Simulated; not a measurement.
Records of electronic-structure calculations. Some values are withheld and marked by numbers in brackets.

```xyz
10
Lattice="4.575 0.000 0.000 0.000 4.575 0.000 0.000 0.000 24.340" Properties=species:S:1:pos:R:3 subject="Simulated STM of 1 layer of NaI on W(100)" method="plane-wave DFT, PBE-D3(BJ), built-in PAW; Tersoff-Hamann images (and 3 further levels or steps)" program="unnamed code" settings_of_one_run="cutoff 420 eV, 14×14×1 k-mesh, Fermi-Dirac occupations, smearing width 0.05 eV, surface 1 layer of NaI on W(100), biases (-0.05, -0.4, -1.2, 0.05, 0.4, 1.2) V, heights (3.5) Å, PAW set soft 2" cost="6 runs, 7.6 min in all on 4 threads of Arm Neoverse V1, shared host (the runs of this entry)" notes="The program’s warnings: dispersion switch in reach and xc potential rough in thin density. The metal is strained in the plane to fit the layer, and one registry was run. Spin-orbit coupling is left out, which matters for the bands of elements this heavy." work_function="2.54 eV" filled_states_sample_bias_minus_0p05_v_setpoint_the_mean_density_at_3p5_a="corrugation 0.17 Å, highest over Na" filled_states_sample_bias_minus_0p4_v_setpoint_the_mean_density_at_3p5_a="corrugation 0.14 Å, highest over I" filled_states_sample_bias_minus_1p2_v_setpoint_the_mean_density_at_3p5_a="corrugation 0.16 Å, highest over I" empty_states_sample_bias_plus_0p05_v_setpoint_the_mean_density_at_3p5_a="[1]" empty_states_sample_bias_plus_0p4_v_setpoint_the_mean_density_at_3p5_a="corrugation 0.20 Å, highest over Na" empty_states_sample_bias_plus_1p2_v_setpoint_the_mean_density_at_3p5_a="corrugation 0.45 Å, highest over Na"
W     0.000    2.287    8.500
W     2.287    0.000    8.500
W     0.000    0.000   10.080
W     2.287    2.287   10.080
W     0.000    2.287   11.706
W     2.287    0.000   11.706
W     0.000    0.000   13.000
W     2.287    2.287   13.115
I     2.287    2.287   16.077
Na    0.000    0.000   16.096
```

Fill in the bracketed values.

[1] empty states, sample bias +0.05 V, setpoint the mean density at 3.5 Å (1 layer of NaI on W(100)): corrugation 0.10 Å, highest over I. The bright spots lie over Na or, by bias and height, over I in the filled states and over I or, by bias and height, over Na in the empty states, with corrugations from 0.10 to 0.45 Å.

[Logs are printed without paths, hosts, clocks, repeated set-up lines and the standing remarks that a program may print on its own settings, such as how far it seeks lower states.]

[Hosts, paths, dates, database ids (printed as entryN), source tags and the programs' standing remarks are cut or masked in the printed files.]
